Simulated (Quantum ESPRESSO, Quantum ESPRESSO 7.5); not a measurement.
# Ir(100), 5 layers against a metal electrode, stepped through the charge of the slab

What law, if any, do the results for Ir(100), 5 layers against a metal electrode follow against the charge of the slab?

Method: plane-wave DFT, PBE, GBRV ultrasoft pseudopotentials, in Quantum ESPRESSO 7.5.

## 1. Set-up

The structure is cubic, space group Fm-3m (No. 225). The conventional cell has a = 3.840 Å, b = 3.840 Å, c = 3.840 Å, α = 90.00°, β = 90.00°, γ = 90.00°. Ir has 12 Ir at 2.72 Å nearest.

As a file:

```cif
data_structure
_symmetry_space_group_name_H-M 'P 1'
_symmetry_Int_Tables_number 1
_cell_length_a 2.7153
_cell_length_b 2.7153
_cell_length_c 2.7153
_cell_angle_alpha 60.000
_cell_angle_beta 60.000
_cell_angle_gamma 60.000
_cell_volume 14.16
loop_
_atom_site_label
_atom_site_type_symbol
_atom_site_fract_x
_atom_site_fract_y
_atom_site_fract_z
_atom_site_occupancy
Ir1 Ir 0.00000 0.00000 0.00000 1
```

Set-up: The slab is relaxed neutral, then held. ESM with bc3: vacuum below and a metal electrode about 6 Å above the top atoms. Cold smearing of 0.02 Ry. Charges are set per cell from the starting area. The slabs take the lattice constants of the bulk relaxed by the same program.

Members 2, 3, 4.5, 6, 7 and 8 took the same steps and show in the table alone.

## 2. Relaxing cell and ions of the reference

The bulk crystal is relaxed in cell and atoms; the members are built on its lattice constants.

The input, ref.vc.in:

```
&control
  prefix = 'ref.vc'
  outdir = './out'
  pseudo_dir = './pseudo'
  nstep = 40
  forc_conv_thr = 0.0003
  calculation = 'vc-relax'
/
&system
  ibrav = 0
  nat = 1
  ntyp = 1
  ecutwfc = 50
  ecutrho = 250
  occupations = 'smearing'
  smearing = 'mv'
  degauss = 0.02
/
&electrons
  conv_thr = 1e-09
  mixing_beta = 0.4
  electron_maxstep = 120
/
&ions
/
&cell
  press_conv_thr = 0.3
/
ATOMIC_SPECIES
  Ir  192.2170  ir_pbe_v1.2.uspp.F.UPF
CELL_PARAMETERS angstrom
  0.00000000000000 1.92000000000000 1.92000000000000
  1.92000000000000 0.00000000000000 1.92000000000000
  1.92000000000000 1.92000000000000 0.00000000000000
ATOMIC_POSITIONS crystal
  Ir  0.000000000000 0.000000000000 0.000000000000
K_POINTS automatic
  18 18 18 0 0 0
```

On the command line:

```sh
> OMP_NUM_THREADS=1 mpirun -n 4 pw.x -nk 4 -in ref.vc.in > ref.vc.out
```

The log of the run:

```text
Program PWSCF v.7.5 starts
[citation notice left out]

     Parallel version (MPI & OpenMP), running on       4 processor cores
     Number of MPI processes:                 4
     Threads/MPI process:                     1

     MPI processes distributed on     1 nodes
[...]
Current dimensions of program PWSCF are:
     Max number of different atomic species (ntypx) = 10
     Max number of k-points (npk) =  40000
     Max angular momentum in pseudopotentials (lmaxx) =  4
     Message from routine setup:
     using ibrav=0 with symmetry is DISCOURAGED, use correct ibrav instead

     K-points division:     npool     =       4
     Subspace diagonalization in iterative solution of the eigenvalue problem:
     a serial algorithm will be used

     G-vector sticks info
     --------------------
     sticks:   dense  smooth     PW     G-vecs:    dense   smooth      PW
     Sum         451     361    121                 6375     4573     893

     Using Slab Decomposition

     bravais-lattice index     =            0
     lattice parameter (alat)  =       5.1312  a.u.
     unit-cell volume          =      95.5279 (a.u.)^3
     number of atoms/cell      =            1
     number of atomic types    =            1
     number of electrons       =        15.00
     number of Kohn-Sham states=           12
     kinetic-energy cutoff     =      50.0000  Ry
     charge density cutoff     =     250.0000  Ry
     scf convergence threshold =      1.0E-09
     mixing beta               =       0.4000
     number of iterations used =            8  plain     mixing
     energy convergence thresh.=      1.0E-04
     force convergence thresh. =      3.0E-04
     press convergence thresh. =      3.0E-01
     Exchange-correlation= SLA  PW   PBE  PBE
                           (   1   4   3   4   0   0   0)
     nstep                     =           40

     celldm(1)=   5.131155  celldm(2)=   0.000000  celldm(3)=   0.000000
     celldm(4)=   0.000000  celldm(5)=   0.000000  celldm(6)=   0.000000

     crystal axes: (cart. coord. in units of alat)
               a(1) = (   0.000000   0.707107   0.707107 )
               a(2) = (   0.707107   0.000000   0.707107 )
               a(3) = (   0.707107   0.707107   0.000000 )

     reciprocal axes: (cart. coord. in units 2 pi/alat)
               b(1) = ( -0.707107  0.707107  0.707107 )
               b(2) = (  0.707107 -0.707107  0.707107 )
               b(3) = (  0.707107  0.707107 -0.707107 )

     PseudoPot. # 1 for Ir read from file:
     ./pseudo/ir_pbe_v1.2.uspp.F.UPF
     Pseudo is Ultrasoft + core correction, Zval = 15.0
     Generated by new atomic code, or converted to UPF format
     Using radial grid of  983 points,  7 beta functions with:
                l(1) =   0
                l(2) =   0
                l(3) =   1
                l(4) =   1
                l(5) =   1
                l(6) =   2
                l(7) =   2
     Q(r) pseudized with  8 coefficients,  rinner =    1.400   1.400   1.400
                                                       1.400   1.400

     atomic species   valence    mass     pseudopotential
     Ir               15.00   192.21700     Ir( 1.00)

     48 Sym. Ops., with inversion, found

   Cartesian axes

     site n.     atom                  positions (alat units)
         1        Ir     tau(   1) = (   0.0000000   0.0000000   0.0000000  )

     number of k points=   195  Marzari-Vanderbilt smearing, width (Ry)=  0.0200

     Number of k-points >= 100: set verbosity='high' to print them.

     Dense  grid:     6375 G-vectors     FFT dimensions: (  25,  25,  25)

     Smooth grid:     4573 G-vectors     FFT dimensions: (  24,  24,  24)

     Estimated max dynamical RAM per process >      18.88 MB

     Estimated total dynamical RAM >      70.84 MB

     Initial potential from superposition of free atoms

     starting charge      14.5000, renormalised to      15.0000

     negative rho (up, down):  3.793E-01 0.000E+00
     Starting wfcs are   12 randomized atomic wfcs

     total cpu time spent up to now is        0.7 secs

     per-process dynamical memory:    17.6 Mb

     Self-consistent Calculation

     iteration #  1     ecut=    50.00 Ry     beta= 0.40
     Davidson diagonalization with overlap
     ethr =  1.00E-02,  avg # of iterations =  4.4

     negative rho (up, down):  3.403E-01 0.000E+00

     total cpu time spent up to now is        1.4 secs

     total energy              =    -181.72551935 Ry
     estimated scf accuracy    <       0.64919170 Ry

     iteration #  2     ecut=    50.00 Ry     beta= 0.40
[...]
negative rho (up, down):  3.228E-01 0.000E+00

[...]
total energy              =    -181.77125013 Ry
     estimated scf accuracy    <       0.04351921 Ry

     iteration #  3     ecut=    50.00 Ry     beta= 0.40
[...]
negative rho (up, down):  3.183E-01 0.000E+00

[...]
total energy              =    -181.78006420 Ry
     estimated scf accuracy    <       0.00126160 Ry

     iteration #  4     ecut=    50.00 Ry     beta= 0.40
[...]
negative rho (up, down):  3.176E-01 0.000E+00

[...]
total energy              =    -181.78018079 Ry
     estimated scf accuracy    <       0.00032141 Ry

     iteration #  5     ecut=    50.00 Ry     beta= 0.40
[...]
negative rho (up, down):  3.180E-01 0.000E+00

[...]
total energy              =    -181.78025608 Ry
     estimated scf accuracy    <       0.00000428 Ry

     iteration #  6     ecut=    50.00 Ry     beta= 0.40
[...]
negative rho (up, down):  3.180E-01 0.000E+00

[...]
total energy              =    -181.78025708 Ry
     estimated scf accuracy    <       0.00000003 Ry

     iteration #  7     ecut=    50.00 Ry     beta= 0.40
[...]
negative rho (up, down):  3.180E-01 0.000E+00

[...]
total energy              =    -181.78025713 Ry
     estimated scf accuracy    <          9.9E-09 Ry

     iteration #  8     ecut=    50.00 Ry     beta= 0.40
[...]
negative rho (up, down):  3.180E-01 0.000E+00

[...]
End of self-consistent calculation

     Number of k-points >= 100: set verbosity='high' to print the bands.

     the Fermi energy is    24.9158 ev

!    total energy              =    -181.78025716 Ry
     estimated scf accuracy    <          9.8E-10 Ry
[...]
estimated scf accuracy    <          7.9E-10 Ry
     smearing contrib. (-TS)   =      -0.00001215 Ry
     internal energy E=F+TS    =    -181.78041716 Ry

     The total energy is F=E-TS. E is the sum of the following terms:
     one-electron contribution =      -9.59428698 Ry
     hartree contribution      =      18.34910695 Ry
     xc contribution           =     -50.37722580 Ry
     ewald contribution        =    -140.15801133 Ry

     convergence has been achieved in   6 iterations

     negative rho (up, down):  3.164E-01 0.000E+00

     Forces acting on atoms (cartesian axes, Ry/au):

     atom    1 type  1   force =     0.00000000    0.00000000    0.00000000

     Total force =     0.000000     Total SCF correction =     0.000000

     Computing stress (Cartesian axis) and pressure

     negative rho (up, down):  3.164E-01 0.000E+00
          total   stress  (Ry/bohr**3)                   (kbar)     P=      -64.86
  -0.00044089  -0.00000000   0.00000000          -64.86       -0.00        0.00
  -0.00000000  -0.00044089  -0.00000000           -0.00      -64.86       -0.00
  -0.00000000  -0.00000000  -0.00044089           -0.00       -0.00      -64.86

     Energy error            =      1.7E-04 Ry
     Gradient error          =      0.0E+00 Ry/Bohr
     Cell gradient error     =      6.5E+01 kbar

     number of scf cycles    =   2
     number of bfgs steps    =   1

     enthalpy           old  =    -181.7802571624 Ry
     enthalpy           new  =    -181.7804293029 Ry

     CASE: enthalpy          _new < enthalpy          _old

     new trust radius        =       0.0124456230 bohr
     new conv_thr            =            1.0E-11 Ry

     new unit-cell volume =     97.82878 a.u.^3 (    14.49673 Ang^3 )
     density =     22.01764 g/cm^3

CELL_PARAMETERS (angstrom)
  -0.000000000   1.935292798   1.935292798
   1.935292798  -0.000000000   1.935292798
   1.935292798   1.935292798  -0.000000000

ATOMIC_POSITIONS (crystal)
Ir               0.0000000000        0.0000000000        0.0000000000

[...]
NEW-OLD atomic charge density approx. for the potential
     New effective cutoffs (rho, wfc):  244.99   49.21

     negative rho (up, down):  3.171E-01 0.000E+00

     total cpu time spent up to now is        9.0 secs

     per-process dynamical memory:    25.6 Mb

     Self-consistent Calculation

     iteration #  1     ecut=    50.00 Ry     beta= 0.40
     Davidson diagonalization with overlap
     ethr =  1.00E-06,  avg # of iterations =  4.3

     negative rho (up, down):  3.172E-01 0.000E+00

     total cpu time spent up to now is        9.8 secs

     total energy              =    -181.78086012 Ry
     estimated scf accuracy    <       0.00005946 Ry

[...]
iteration #  8     ecut=    50.00 Ry     beta= 0.40
[...]
negative rho (up, down):  3.172E-01 0.000E+00

[...]
End of self-consistent calculation

     Number of k-points >= 100: set verbosity='high' to print the bands.

     the Fermi energy is    24.1688 ev

!    total energy              =    -181.78086872 Ry
     estimated scf accuracy    <          1.6E-13 Ry
     smearing contrib. (-TS)   =      -0.00007470 Ry
     internal energy E=F+TS    =    -181.78079403 Ry

     The total energy is F=E-TS. E is the sum of the following terms:
     one-electron contribution =      -8.35488883 Ry
     hartree contribution      =      18.01453038 Ry
     xc contribution           =     -50.40337422 Ry
     ewald contribution        =    -141.03706136 Ry

     convergence has been achieved in   8 iterations

     negative rho (up, down):  3.172E-01 0.000E+00

     Forces acting on atoms (cartesian axes, Ry/au):

     atom    1 type  1   force =     0.00000000    0.00000000    0.00000000

     Total force =     0.000000     Total SCF correction =     0.000000

     Computing stress (Cartesian axis) and pressure

     negative rho (up, down):  3.172E-01 0.000E+00
          total   stress  (Ry/bohr**3)                   (kbar)     P=       -3.47
  -0.00002357  -0.00000000   0.00000000           -3.47       -0.00        0.00
  -0.00000000  -0.00002357   0.00000000           -0.00       -3.47        0.00
   0.00000000   0.00000000  -0.00002357            0.00        0.00       -3.47

     Energy error            =      4.4E-04 Ry
     Gradient error          =      0.0E+00 Ry/Bohr
     Cell gradient error     =      3.5E+00 kbar

     number of scf cycles    =   3
     number of bfgs steps    =   2

     enthalpy           old  =    -181.7804293029 Ry
     enthalpy           new  =    -181.7808687232 Ry

     CASE: enthalpy          _new < enthalpy          _old

     new trust radius        =       0.0006916103 bohr
     new conv_thr            =            1.0E-11 Ry

     new unit-cell volume =     97.72621 a.u.^3 (    14.48153 Ang^3 )
     density =     22.04075 g/cm^3

CELL_PARAMETERS (angstrom)
  -0.000000000   1.934616178   1.934616178
   1.934616178  -0.000000000   1.934616178
   1.934616178   1.934616178  -0.000000000

ATOMIC_POSITIONS (crystal)
Ir               0.0000000000        0.0000000000        0.0000000000

[...]
NEW-OLD atomic charge density approx. for the potential
     New effective cutoffs (rho, wfc):  245.16   49.25

     negative rho (up, down):  3.172E-01 0.000E+00

     total cpu time spent up to now is       13.3 secs

     per-process dynamical memory:    25.6 Mb

[...]
!    total energy              =    -181.78086988 Ry
[...]
Total force =     0.000000     Total SCF correction =     0.000000
[...]
Self-consistent Calculation

     iteration #  1     ecut=    50.00 Ry     beta= 0.40
     Davidson diagonalization with overlap
     ethr =  1.00E-06,  avg # of iterations = 15.8

     negative rho (up, down):  3.394E-01 0.000E+00

     total cpu time spent up to now is       18.3 secs

     total energy              =    -181.71905676 Ry
     estimated scf accuracy    <       0.68106136 Ry

[...]
iteration # 10     ecut=    50.00 Ry     beta= 0.40
[...]
negative rho (up, down):  3.172E-01 0.000E+00

[...]
End of self-consistent calculation

     Number of k-points >= 100: set verbosity='high' to print the bands.

     the Fermi energy is    24.2012 ev

!    total energy              =    -181.78093119 Ry
     estimated scf accuracy    <          4.9E-13 Ry
     smearing contrib. (-TS)   =      -0.00007819 Ry
     internal energy E=F+TS    =    -181.78085300 Ry

     The total energy is F=E-TS. E is the sum of the following terms:
     one-electron contribution =      -8.28539276 Ry
     hartree contribution      =      17.99582068 Ry
     xc contribution           =     -50.40489273 Ry
     ewald contribution        =    -141.08638819 Ry

     convergence has been achieved in  10 iterations

     negative rho (up, down):  3.172E-01 0.000E+00

     Forces acting on atoms (cartesian axes, Ry/au):

     atom    1 type  1   force =     0.00000000    0.00000000    0.00000000

     Total force =     0.000000     Total SCF correction =     0.000000

     Computing stress (Cartesian axis) and pressure

     negative rho (up, down):  3.172E-01 0.000E+00
          total   stress  (Ry/bohr**3)                   (kbar)     P=       -0.70
  -0.00000475  -0.00000000  -0.00000000           -0.70       -0.00       -0.00
  -0.00000000  -0.00000475  -0.00000000           -0.00       -0.70       -0.00
  -0.00000000  -0.00000000  -0.00000475           -0.00       -0.00       -0.70

[...]
=------------------------------------------------------------------------------=
   JOB DONE.
=------------------------------------------------------------------------------=
```

The job ended after 24 s (4 MPI ranks of Arm Neoverse V1, shared host; peak memory 0.23 GiB; 94 s of CPU time).

The steps of the relaxation:

```tsv
step	energy less that of the first step (eV)	largest force (eV/Å)	volume (Å³)
1	0.0000	0.0000	14.16
2	-0.0023	0.0000	14.77
3	-0.0083	0.0000	14.50
4	-0.0083	0.0000	14.48
5	-0.0092	0.0000	14.48
```

```tsv
conventional cell, symmetrised	before	after	change
a (Å)	3.840	3.869	+0.8 %
b (Å)	3.840	3.869	+0.8 %
c (Å)	3.840	3.869	+0.8 %
volume (Å³/atom)	14.16	14.48	+2.3 %
```

The relaxed structure:

```xyz
1
Lattice="0.0000 1.9346 1.9346 1.9346 0.0000 1.9346 1.9346 1.9346 0.0000" Properties=species:S:1:pos:R:3 pbc="T T T"
Ir    0.0000    0.0000    0.0000
```

 The last row is no step: it is a fresh SCF in the final cell with a new plane-wave basis, -1 meV from the row before.

This step gave:

```
free energy  : -2473.2556 eV
Fermi energy : 24.20 eV
```

[end of part 1 of 4]

[Logs are printed without paths, hosts, clocks, repeated set-up lines and the standing remarks that a program may print on its own settings, such as how far it seeks lower states.]

[Hosts, paths, dates, database ids (printed as entryN), source tags and the programs' standing remarks are cut or masked in the printed files.]

[Maps of the electrostatic potential energy from the unnamed code leave out the sawtooth potential of an applied field or a dipole correction, so their vacuum need not be flat; planar profiles and work functions include it.]
